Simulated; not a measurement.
# NbC/SiC/TiC: conductance against the thickness of the layer, part 5 of 6

Aim: the conductance of NbC/SiC/TiC junctions as the barrier thickens. The lower electrode is NbC rock salt(111), the upper one TiC rock salt(111); the barrier is SiC zinc blende(111) (whole bilayers). In the first transport cell, after relaxation, the nearest pair of electrode and barrier is C–C at 3.04 Å, at a slant, too long for a bond, at the lower face and C–Si at 1.87 Å, along the normal, at the upper one. A gap without bonds adds to the barrier. All share a net of side 3.182 Å, which strains the lower electrode by +0.0 %, the upper one by +3.9 % and the barrier by +2.7 %, against typed lattice constants near PBE's. The first steps treat the bulk electrodes alone.

PBE DFT, plane waves, PAW files (the session's first sound run).

So far, transmission at the Fermi level (a spin, zone mean): step 5 (the open system: T(E)) 0.0454; step 6 (conductance on a fine mesh, atomic planes in the barrier 4, gap between the …) 0.151; step 7 (conductance, 36 atoms) 0.0494. Also channels of the lower lead: step 5 1.33; step 7 1.27.

### 8. Conductance on a fine mesh, atomic planes in the barrier 8, gap between the electrodes 12.23 Å

Level of this step: PBE DFT, plane waves, PAW files; ballistic transmission by layer matching between semi-infinite leads.

System of this step: NbC/SiC/TiC. The cell holds 38 atoms: 20 C, 7 Nb, 4 Si and 7 Ti. Cell: a = 3.182 Å, b = 3.182 Å, c = 60.821 Å, α = 90.0°, β = 90.0°, γ = 120.0°. Regions: left electrode, 15 atoms (8 C and 7 Nb); barrier, 8 atoms (4 C and 4 Si); right electrode, 15 atoms (8 C and 7 Ti). Vacuum lies along c.

Barrier layers are added or taken out in the middle, and the relaxed faces stay.

File input.yaml:

```yaml
crystal:
  lattice:
    - [3.182, 0.0, 0.0]
    - [-1.591, 2.7556928348, 0.0]
    - [0.0, 0.0, 60.8211030011]
  atoms:
    - { symbol: C, position: [0.66666667, 0.33333333, 0.1150916319] }
    - { symbol: Nb, position: [0.0, 0.0, 0.1363274482] }
    - { symbol: C, position: [0.33333333, 0.66666667, 0.1575632646] }
    - { symbol: Nb, position: [0.66666667, 0.33333333, 0.1787990809] }
    - { symbol: C, position: [0.0, 0.0, 0.2000348972] }
    - { symbol: Nb, position: [0.33333333, 0.66666667, 0.2212707135] }
    - { symbol: C, position: [0.66666667, 0.33333333, 0.2425065298] }
    - { symbol: Nb, position: [0.0, 0.0, 0.2637423461] }
    - { symbol: C, position: [0.33333333, 0.66666667, 0.2849781625] }
    - { symbol: Nb, position: [0.66666667, 0.33333333, 0.3062139788] }
    - { symbol: C, position: [0.0, 0.0, 0.3274497951] }
    - { symbol: Nb, position: [0.33333333, 0.66666667, 0.3486856114] }
    - { symbol: C, position: [0.66666667, 0.33333333, 0.3699214277] }
    - { symbol: Nb, position: [0.0, 0.0, 0.391157244] }
    - { symbol: C, position: [0.33333333, 0.66666667, 0.407564069] }
    - { symbol: C, position: [0.66666667, 0.33333333, 0.4473978477] }
    - { symbol: Si, position: [0.0, 0.0, 0.4530232064] }
    - { symbol: C, position: [0.0, 0.0, 0.4855036119] }
    - { symbol: Si, position: [0.33333333, 0.66666667, 0.4953640407] }
    - { symbol: C, position: [0.33333333, 0.66666667, 0.5265634118] }
    - { symbol: Si, position: [0.66666667, 0.33333333, 0.5364238407] }
    - { symbol: C, position: [0.66666667, 0.33333333, 0.5676232118] }
    - { symbol: Si, position: [0.0, 0.0, 0.5779706891] }
    - { symbol: C, position: [0.0, 0.0, 0.6087106909] }
    - { symbol: Ti, position: [0.33333333, 0.66666667, 0.6235488059] }
    - { symbol: C, position: [0.66666667, 0.33333333, 0.6436533876] }
    - { symbol: Ti, position: [0.0, 0.0, 0.6637579693] }
    - { symbol: C, position: [0.33333333, 0.66666667, 0.683862551] }
    - { symbol: Ti, position: [0.66666667, 0.33333333, 0.7039671327] }
    - { symbol: C, position: [0.0, 0.0, 0.7240717144] }
    - { symbol: Ti, position: [0.33333333, 0.66666667, 0.7441762961] }
    - { symbol: C, position: [0.66666667, 0.33333333, 0.7642808778] }
    - { symbol: Ti, position: [0.0, 0.0, 0.7843854595] }
    - { symbol: C, position: [0.33333333, 0.66666667, 0.8044900413] }
    - { symbol: Ti, position: [0.66666667, 0.33333333, 0.824594623] }
    - { symbol: C, position: [0.0, 0.0, 0.8446992047] }
    - { symbol: Ti, position: [0.33333333, 0.66666667, 0.8648037864] }
    - { symbol: C, position: [0.66666667, 0.33333333, 0.8849083681] }
kpoints:
  mp_grid: { grid: [12, 12, 1] }
scf:
  occupations: { method: fermi_dirac, width: 0.1 }
  max_iter: 150
hamiltonian:
  xc: pbe
output:
  transmission:
    kmesh: [30, 30]
    e_range: [-0.26, 0.27]
    de: 0.0375
    leads: [[6, 8], [30, 32]]
```

On the command line:

```sh
$ dft run input.yaml --threads 4 --pin off --max-ram 12288MiB --backend cpu --events-out ev --progress --plain --runs-dir out
```

Numbers of over 12 decimals in the logs are rounded to 6 here.

What it wrote:

```text
[...]
Crystal: 38 atoms, lattice volume = 533.317 Å³
Basis set: ecut = 420 eV, 10499 PW (Γ)
Bands: 174, of which v1, the nominal top of the filled ones, is band 136 counted from 1 (135 counted from 0)
Symmetry: 6 space group operations
[...]
k-points: 19 of 144 (time reversal used)
[...]
channels       : 1.273333e0 a spin
[...]
slowest decay  : 0.1751 /Å at (0.3333, 0.3000)
[...]
filled         : 8.2 meV under the level at which it is neutral
    channels       : 4.166667e-1 a spin
[...]
slowest decay  : 0.0092 /Å at (0.4000, 0.1000)
  junction   : crystal 0 to crystal 1, 15.93 to 45.18 Å
    transmission   : 1.833425e-2 a spin
[...]
resistance     : 5.5925e-2 Ω µm² beyond half of each lead's own
[key lines of the parts left out:]
SCF converged after 11 iterations
Free energy (F): -56931.445443 eV
Fermi energy:    9.506854 eV
```

Elapsed: 3.4 min, on 4 threads of Arm Neoverse V2, shared host; peak memory 2.8 GiB.

G = 1.7e13 S/m² (1/G = 0.0577 Ω µm²), 0.38 times the step before of this kind. The largest error estimate is 102 %, from the leads' potential steps. In the worse lead the potential repeats within 66 meV, which the program flags as too much for a lead, so G carries that doubt.

### 9. Conductance on a fine mesh, atomic planes in the barrier 10, gap between the electrodes 14.73 Å

System of this step: NbC/SiC/TiC. The cell holds 40 atoms: 21 C, 7 Nb, 5 Si and 7 Ti. Cell: a = 3.182 Å, b = 3.182 Å, c = 63.318 Å, α = 90.0°, β = 90.0°, γ = 120.0°. Regions: left electrode, 15 atoms (8 C and 7 Nb); barrier, 10 atoms (5 C and 5 Si); right electrode, 15 atoms (8 C and 7 Ti). Vacuum lies along c.

Barrier layers are added or taken out in the middle, and the relaxed faces stay.

File input.yaml:

```yaml
crystal:
  lattice:
    - [3.182, 0.0, 0.0]
    - [-1.591, 2.7556928348, 0.0]
    - [0.0, 0.0, 63.3184053246]
  atoms:
    - { symbol: C, position: [0.66666667, 0.33333333, 0.1105523736] }
    - { symbol: Nb, position: [0.0, 0.0, 0.1309506411] }
    - { symbol: C, position: [0.33333333, 0.66666667, 0.1513489086] }
    - { symbol: Nb, position: [0.66666667, 0.33333333, 0.1717471762] }
    - { symbol: C, position: [0.0, 0.0, 0.1921454437] }
    - { symbol: Nb, position: [0.33333333, 0.66666667, 0.2125437112] }
    - { symbol: C, position: [0.66666667, 0.33333333, 0.2329419788] }
    - { symbol: Nb, position: [0.0, 0.0, 0.2533402463] }
    - { symbol: C, position: [0.33333333, 0.66666667, 0.2737385138] }
    - { symbol: Nb, position: [0.66666667, 0.33333333, 0.2941367814] }
    - { symbol: C, position: [0.0, 0.0, 0.3145350489] }
    - { symbol: Nb, position: [0.33333333, 0.66666667, 0.3349333164] }
    - { symbol: C, position: [0.66666667, 0.33333333, 0.355331584] }
    - { symbol: Nb, position: [0.0, 0.0, 0.3757298515] }
    - { symbol: C, position: [0.33333333, 0.66666667, 0.3914895849] }
    - { symbol: C, position: [0.66666667, 0.33333333, 0.4297523041] }
    - { symbol: Si, position: [0.0, 0.0, 0.4351557965] }
    - { symbol: C, position: [0.0, 0.0, 0.4663551622] }
    - { symbol: Si, position: [0.33333333, 0.66666667, 0.4758266919] }
    - { symbol: C, position: [0.33333333, 0.66666667, 0.5057955478] }
    - { symbol: Si, position: [0.66666667, 0.33333333, 0.5152670775] }
    - { symbol: C, position: [0.66666667, 0.33333333, 0.5452359335] }
    - { symbol: Si, position: [0.0, 0.0, 0.5547074631] }
    - { symbol: C, position: [0.0, 0.0, 0.5846763191] }
    - { symbol: Si, position: [0.33333333, 0.66666667, 0.5946156879] }
    - { symbol: C, position: [0.33333333, 0.66666667, 0.6241432922] }
    - { symbol: Ti, position: [0.66666667, 0.33333333, 0.6383961862] }
    - { symbol: C, position: [0.0, 0.0, 0.6577078354] }
    - { symbol: Ti, position: [0.33333333, 0.66666667, 0.6770194847] }
    - { symbol: C, position: [0.66666667, 0.33333333, 0.6963311339] }
    - { symbol: Ti, position: [0.0, 0.0, 0.7156427832] }
    - { symbol: C, position: [0.33333333, 0.66666667, 0.7349544324] }
    - { symbol: Ti, position: [0.66666667, 0.33333333, 0.7542660817] }
    - { symbol: C, position: [0.0, 0.0, 0.7735777309] }
    - { symbol: Ti, position: [0.33333333, 0.66666667, 0.7928893802] }
    - { symbol: C, position: [0.66666667, 0.33333333, 0.8122010294] }
    - { symbol: Ti, position: [0.0, 0.0, 0.8315126787] }
    - { symbol: C, position: [0.33333333, 0.66666667, 0.8508243279] }
    - { symbol: Ti, position: [0.66666667, 0.33333333, 0.8701359772] }
    - { symbol: C, position: [0.0, 0.0, 0.8894476264] }
kpoints:
  mp_grid: { grid: [12, 12, 1] }
scf:
  occupations: { method: fermi_dirac, width: 0.1 }
  max_iter: 150
hamiltonian:
  xc: pbe
output:
  transmission:
    kmesh: [30, 30]
    e_range: [-0.26, 0.27]
    de: 0.0375
    leads: [[6, 8], [32, 34]]
```

What it wrote:

```text
[...]
Crystal: 40 atoms, lattice volume = 555.215 Å³
Basis set: ecut = 420 eV, 10939 PW (Γ)
Bands: 180, of which v1, the nominal top of the filled ones, is band 140 counted from 1 (139 counted from 0)
Symmetry: 6 space group operations
[...]
k-points: 19 of 144 (time reversal used)
[...]
channels       : 1.273333e0 a spin
[...]
slowest decay  : 0.1752 /Å at (0.3333, 0.3000)
[...]
filled         : 8.0 meV under the level at which it is neutral
    channels       : 4.166667e-1 a spin
[...]
slowest decay  : 0.0090 /Å at (0.4000, 0.1000)
  junction   : crystal 0 to crystal 1, 15.93 to 47.68 Å
    transmission   : 8.038734e-3 a spin
[...]
resistance     : 1.3089e-1 Ω µm² beyond half of each lead's own
[key lines of the parts left out:]
SCF converged after 11 iterations
Free energy (F): -57818.549015 eV
Fermi energy:    9.499004 eV
```

Run time: 3.5 min. Hardware: 4 threads; peak memory 2.9 GiB.

G = 7.5e12 S/m² (1/G = 0.133 Ω µm²), 0.44 times the step before of this kind. The largest error estimate is 96 %, from the leads' potential steps. In the worse lead the potential repeats within 66 meV, which the program flags as too much for a lead, so G carries that doubt.

### 10. Conductance, atomic planes in the barrier 12, gap between the electrodes 17.23 Å

System of this step: NbC/SiC/TiC. The cell holds 42 atoms: 22 C, 7 Nb, 6 Si and 7 Ti. Its edges and angles: a = 3.182 Å, b = 3.182 Å, c = 65.816 Å, α = 90.0°, β = 90.0°, γ = 120.0°. Regions: left electrode, 15 atoms (8 C and 7 Nb); barrier, 12 atoms (6 C and 6 Si); right electrode, 15 atoms (8 C and 7 Ti). Vacuum lies along c.

Barrier layers are added or taken out in the middle, and the relaxed faces stay.

File input.yaml:

```yaml
crystal:
  lattice:
    - [3.182, 0.0, 0.0]
    - [-1.591, 2.7556928348, 0.0]
    - [0.0, 0.0, 65.8157076481]
  atoms:
    - { symbol: C, position: [0.66666667, 0.33333333, 0.1063575892] }
    - { symbol: Nb, position: [0.0, 0.0, 0.1259818677] }
    - { symbol: C, position: [0.33333333, 0.66666667, 0.1456061461] }
    - { symbol: Nb, position: [0.66666667, 0.33333333, 0.1652304245] }
    - { symbol: C, position: [0.0, 0.0, 0.1848547029] }
    - { symbol: Nb, position: [0.33333333, 0.66666667, 0.2044789814] }
    - { symbol: C, position: [0.66666667, 0.33333333, 0.2241032598] }
    - { symbol: Nb, position: [0.0, 0.0, 0.2437275382] }
    - { symbol: C, position: [0.33333333, 0.66666667, 0.2633518166] }
    - { symbol: Nb, position: [0.66666667, 0.33333333, 0.2829760951] }
    - { symbol: C, position: [0.0, 0.0, 0.3026003735] }
    - { symbol: Nb, position: [0.33333333, 0.66666667, 0.3222246519] }
    - { symbol: C, position: [0.66666667, 0.33333333, 0.3418489303] }
    - { symbol: Nb, position: [0.0, 0.0, 0.3614732087] }
    - { symbol: C, position: [0.33333333, 0.66666667, 0.376634957] }
    - { symbol: C, position: [0.66666667, 0.33333333, 0.4134458407] }
    - { symbol: Si, position: [0.0, 0.0, 0.4186443037] }
    - { symbol: C, position: [0.0, 0.0, 0.4486598449] }
    - { symbol: Si, position: [0.33333333, 0.66666667, 0.4577719881] }
    - { symbol: C, position: [0.33333333, 0.66666667, 0.4866037099] }
    - { symbol: Si, position: [0.66666667, 0.33333333, 0.4957158531] }
    - { symbol: C, position: [0.66666667, 0.33333333, 0.5245475748] }
    - { symbol: Si, position: [0.0, 0.0, 0.5336597181] }
    - { symbol: C, position: [0.0, 0.0, 0.5624914398] }
    - { symbol: Si, position: [0.33333333, 0.66666667, 0.571603583] }
    - { symbol: C, position: [0.33333333, 0.66666667, 0.6004353047] }
    - { symbol: Si, position: [0.66666667, 0.33333333, 0.6099975355] }
    - { symbol: C, position: [0.66666667, 0.33333333, 0.6384047483] }
    - { symbol: Ti, position: [0.0, 0.0, 0.6521168325] }
    - { symbol: C, position: [0.33333333, 0.66666667, 0.6706957231] }
    - { symbol: Ti, position: [0.66666667, 0.33333333, 0.6892746137] }
    - { symbol: C, position: [0.0, 0.0, 0.7078535044] }
    - { symbol: Ti, position: [0.33333333, 0.66666667, 0.726432395] }
    - { symbol: C, position: [0.66666667, 0.33333333, 0.7450112856] }
    - { symbol: Ti, position: [0.0, 0.0, 0.7635901763] }
    - { symbol: C, position: [0.33333333, 0.66666667, 0.7821690669] }
    - { symbol: Ti, position: [0.66666667, 0.33333333, 0.8007479576] }
    - { symbol: C, position: [0.0, 0.0, 0.8193268482] }
    - { symbol: Ti, position: [0.33333333, 0.66666667, 0.8379057388] }
    - { symbol: C, position: [0.66666667, 0.33333333, 0.8564846295] }
    - { symbol: Ti, position: [0.0, 0.0, 0.8750635201] }
    - { symbol: C, position: [0.33333333, 0.66666667, 0.8936424108] }
kpoints:
  mp_grid: { grid: [12, 12, 1] }
scf:
  occupations: { method: fermi_dirac, width: 0.1 }
  max_iter: 150
hamiltonian:
  xc: pbe
output:
  transmission:
    kmesh: [30, 30]
    e_range: [-0.26, 0.27]
    de: 0.0375
    leads: [[6, 8], [34, 36]]
```

What it wrote:

```text
[...]
Crystal: 42 atoms, lattice volume = 577.113 Å³
Basis set: ecut = 420 eV, 11367 PW (Γ)
Bands: 186, of which v1, the nominal top of the filled ones, is band 144 counted from 1 (143 counted from 0)
Symmetry: 6 space group operations
[...]
k-points: 19 of 144 (time reversal used)
[...]
channels       : 1.273333e0 a spin
[...]
slowest decay  : 0.1752 /Å at (0.3333, 0.3000)
[...]
filled         : 7.9 meV under the level at which it is neutral
    channels       : 4.166667e-1 a spin
[...]
slowest decay  : 0.0089 /Å at (0.4000, 0.1000)
  junction   : crystal 0 to crystal 1, 15.93 to 50.17 Å
    transmission   : 2.871475e-3 a spin
[...]
resistance     : 3.5595e-1 Ω µm² beyond half of each lead's own
[key lines of the parts left out:]
SCF converged after 12 iterations
Free energy (F): -58705.652161 eV
Fermi energy:    9.492200 eV
```

Run time: 3.9 min. Hardware: 4 threads; peak memory 3.1 GiB; 14 min of CPU time.

G = 2.8e12 S/m² (1/G = 0.358 Ω µm²), 0.37 times the step before of this kind. The largest error estimate is 100 %, from the leads' potential steps. In the worse lead the potential repeats within 66 meV, which the program flags as too much for a lead, so G carries that doubt.

### 11. The series together

Times are for 4 threads of Arm Neoverse V2, shared host. The runs compared:

```csv
no.,gap between the electrodes (Å),junction conductance (S/m²),resistance-area product beyond the leads (Ω um²),time,memory (GiB)
1,7.24,1.36e14,0.005577,2.8 min,2.4
2,9.74,4.54e13,0.02021,3 min,2.6
3,12.23,1.73e13,0.05593,3.4 min,2.8
4,14.73,7.54e12,0.1309,3.5 min,2.9
5,17.23,2.80e12,0.3559,3.9 min,3.1
```

The runs together. The transmission, zone mean by energy, zero at the Fermi level:

```csv
energy (eV),7.24,9.74,12.23,14.73,17.23
-0.260,0.0198,0.00515,0.00310,0.00140,6.6e-4
-0.223,0.0466,0.00606,0.00298,0.00167,7.0e-4
-0.185,0.0684,0.00801,0.00443,0.00323,0.00139
-0.147,0.0875,0.0108,0.00403,0.00262,0.00111
-0.110,0.108,0.0195,0.00722,0.00385,0.00150
-0.072,0.125,0.0295,0.0109,0.00526,0.00196
-0.035,0.137,0.0425,0.0165,0.00740,0.00272
0.003,0.151,0.0494,0.0183,0.00804,0.00287
0.040,0.173,0.0655,0.0248,0.0103,0.00379
0.077,0.192,0.0740,0.0273,0.0107,0.00383
0.115,0.214,0.0848,0.0293,0.0106,0.00367
0.152,0.232,0.0959,0.0320,0.0112,0.00385
0.190,0.245,0.108,0.0357,0.0122,0.00405
0.228,0.255,0.107,0.0370,0.0126,0.00399
0.265,0.280,0.116,0.0318,0.00895,0.00277
```

### 12. Fit against thickness

This step: Fit of the logarithm of the conductance against the barrier's thickness, from PBE DFT, plane waves, PAW files.

No new run: the logarithm is fitted against the thickness.

This step gave:

| Quantity | Value |
| --- | --- |
| decay constant of the conductance | 0.38 Å⁻¹ |
| r.m.s. misfit of ln G | 0.06 |

From the end points alone, β = ln(1.36e+14 / 2.8e+12) / 9.99 Å = 3.88 / 9.99 Å = 0.39 Å⁻¹. One end point carries an error estimate of 100 %; a factor of 2.0 on it would move β by 0.07 Å⁻¹.

### 13. The same cell, other settings, 36 atoms

This step: PBE DFT, plane waves, PAW files; ballistic transmission by layer matching between semi-infinite leads; changed: crystal.atoms[0].symbol = "Cx".

System of this step: NbC/SiC/TiC. The cell holds 36 atoms: 19 C, 7 Nb, 3 Si and 7 Ti. Its edges and angles: a = 3.182 Å, b = 3.182 Å, c = 58.324 Å, α = 90.0°, β = 90.0°, γ = 120.0°. Regions: left electrode, 15 atoms (8 C and 7 Nb); barrier, 6 atoms (3 C and 3 Si); right electrode, 15 atoms (8 C and 7 Ti). Vacuum lies along c.

This run repeats an earlier one, its twin (the spectrum run, 6 atomic planes between the electrodes), with one setting changed (starting moments or atoms; files written aside). The setting was drawn as a possible misstep, on purpose. Where the input is shown as a difference, that is against the step before, not the twin.

File input.yaml:

```yaml
crystal:
  lattice:
    - [3.182, 0.0, 0.0]
    - [-1.591, 2.7556928348, 0.0]
    - [0.0, 0.0, 58.3238006776]
  atoms:
    - { symbol: Cx, position: [0.66666667, 0.33333333, 0.1200196132] }
    - { symbol: Nb, position: [0.0, 0.0, 0.1421647025] }
    - { symbol: C, position: [0.33333333, 0.66666667, 0.1643097917] }
    - { symbol: Nb, position: [0.66666667, 0.33333333, 0.186454881] }
    - { symbol: C, position: [0.0, 0.0, 0.2085999702] }
    - { symbol: Nb, position: [0.33333333, 0.66666667, 0.2307450595] }
    - { symbol: C, position: [0.66666667, 0.33333333, 0.2528901487] }
    - { symbol: Nb, position: [0.0, 0.0, 0.275035238] }
    - { symbol: C, position: [0.33333333, 0.66666667, 0.2971803273] }
    - { symbol: Nb, position: [0.66666667, 0.33333333, 0.3193254165] }
    - { symbol: C, position: [0.0, 0.0, 0.3414705058] }
    - { symbol: Nb, position: [0.33333333, 0.66666667, 0.363615595] }
    - { symbol: C, position: [0.66666667, 0.33333333, 0.3857606843] }
    - { symbol: Nb, position: [0.0, 0.0, 0.4079057735] }
    - { symbol: C, position: [0.33333333, 0.66666667, 0.4250151041] }
    - { symbol: C, position: [0.66666667, 0.33333333, 0.4665544814] }
    - { symbol: Si, position: [0.0, 0.0, 0.4724207061] }
    - { symbol: C, position: [0.0, 0.0, 0.5062918541] }
    - { symbol: Si, position: [0.33333333, 0.66666667, 0.5165744857] }
    - { symbol: C, position: [0.33333333, 0.66666667, 0.5491097483] }
    - { symbol: Si, position: [0.66666667, 0.33333333, 0.5599002827] }
    - { symbol: C, position: [0.66666667, 0.33333333, 0.5919565067] }
    - { symbol: Ti, position: [0.0, 0.0, 0.6074299585] }
    - { symbol: C, position: [0.33333333, 0.66666667, 0.6283953761] }
    - { symbol: Ti, position: [0.66666667, 0.33333333, 0.6493607936] }
    - { symbol: C, position: [0.0, 0.0, 0.6703262112] }
    - { symbol: Ti, position: [0.33333333, 0.66666667, 0.6912916288] }
    - { symbol: C, position: [0.66666667, 0.33333333, 0.7122570463] }
    - { symbol: Ti, position: [0.0, 0.0, 0.7332224639] }
    - { symbol: C, position: [0.33333333, 0.66666667, 0.7541878814] }
    - { symbol: Ti, position: [0.66666667, 0.33333333, 0.775153299] }
    - { symbol: C, position: [0.0, 0.0, 0.7961187165] }
    - { symbol: Ti, position: [0.33333333, 0.66666667, 0.8170841341] }
    - { symbol: C, position: [0.66666667, 0.33333333, 0.8380495516] }
    - { symbol: Ti, position: [0.0, 0.0, 0.8590149692] }
    - { symbol: C, position: [0.33333333, 0.66666667, 0.8799803868] }
kpoints:
  mp_grid: { grid: [12, 12, 1] }
scf:
  occupations: { method: fermi_dirac, width: 0.1 }
  max_iter: 150
hamiltonian:
  xc: pbe
output:
  transmission:
    kmesh: [12, 12]
    e_range: [-2, 3]
    de: 0.1
    leads: [[6, 8], [28, 30]]
  dos: { projected: true, e_range: [-6, 5], de: 0.05 }
  write_potential: true
  write_density: true
  volumetric_format: npy
```

What it wrote:

```text
Error: YAML parse error: error: line 7 column 17: `Cx` is not an element symbol (H … Og, case-exact)
 --> <input>:7:17
  |
5 |     - [0.0, 0.0, 58.3238006776]
6 |   atoms:
7 |     - { symbol: Cx, position: [0.66666667, 0.33333333, 0.1200196132] }
  |                 ^ `Cx` is not an element symbol (H … Og, case-exact)
8 |     - { symbol: Nb, position: [0.0, 0.0, 0.1421647025] }
9 |     - { symbol: C, position: [0.33333333, 0.66666667, 0.1643097917] }
  |
```

Elapsed: 0.02 s, on 4 threads; peak memory 0.02 GiB.

The input was rejected at the start.

The program's message: “Error: YAML parse error: error: line 7 column 17: `Cx` is not an element symbol (H … Og, case-exact)”

The change that led to it: crystal.atoms[0].symbol = "Cx".

(Part 5 of 6 ends here.)

[Logs are printed without paths, hosts, clocks, repeated set-up lines and the standing remarks that a program may print on its own settings, such as how far it seeks lower states.]

[Hosts, paths, dates, database ids (printed as entryN), source tags and the programs' standing remarks are cut or masked in the printed files.]
